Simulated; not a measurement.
Entries from a set of simulations; values are calculated unless marked as measured.

```xyz
14
Lattice="3.036 0.000 0.000 -1.518 2.629 0.000 0.000 0.000 35.329" Properties=species:S:1:pos:R:3 subject="NbGe2N4 bilayer (AB) in a perpendicular field" method="plane-wave DFT, PBEsol-D3(BJ), built-in PAW (and 1 further level or step)" program="unnamed code" settings_of_one_run="cutoff 420 eV, 18×18×1 k-mesh, Fermi-Dirac occupations, smearing width 0.02585 eV, collinear spin, 2 layers, stack NbGe2N4 bilayer (AB), starting moments on N and Nb, summing to 0.02 μB" cost="9 runs, 31 min in all on 8 threads of Arm Neoverse N1, shared host (the runs of this entry)" notes="The run is spin-polarised, with a total moment of 0.05 μB a cell (absolute 1.36). The program’s warnings: xc potential rough in thin density. Spin-orbit coupling is left out. The outer anions sit over the metal atoms, one of several polytypes of such layers and not the lowest for every compound." gap_without_field="none" work_function_upper_face="5.72 eV" equivalent_conductor_thickness_atoms_held="18.4 Å"
N     0.000    0.000    9.000
Ge    0.000    1.753    9.608
N     0.000    1.753   11.469
Nb    0.000    0.000   12.680
N     0.000    1.753   13.887
Ge    0.000    1.753   15.749
N     0.000    0.000   16.340
N     0.000    1.753   18.977
Ge    1.518    0.876   19.583
N     1.518    0.876   21.440
Nb    0.000    1.753   22.650
N     1.518    0.876   23.859
Ge    1.518    0.876   25.721
N     0.000    1.753   26.329
```

[Logs are printed without paths, hosts, clocks, repeated set-up lines and the standing remarks that a program may print on its own settings, such as how far it seeks lower states.]

[Hosts, paths, dates, database ids (printed as entryN), source tags and the programs' standing remarks are cut or masked in the printed files.]

[Maps of the electrostatic potential energy from the program leave out the sawtooth potential of an applied field or a dipole correction, so their vacuum need not be flat; planar profiles and work functions include it.]
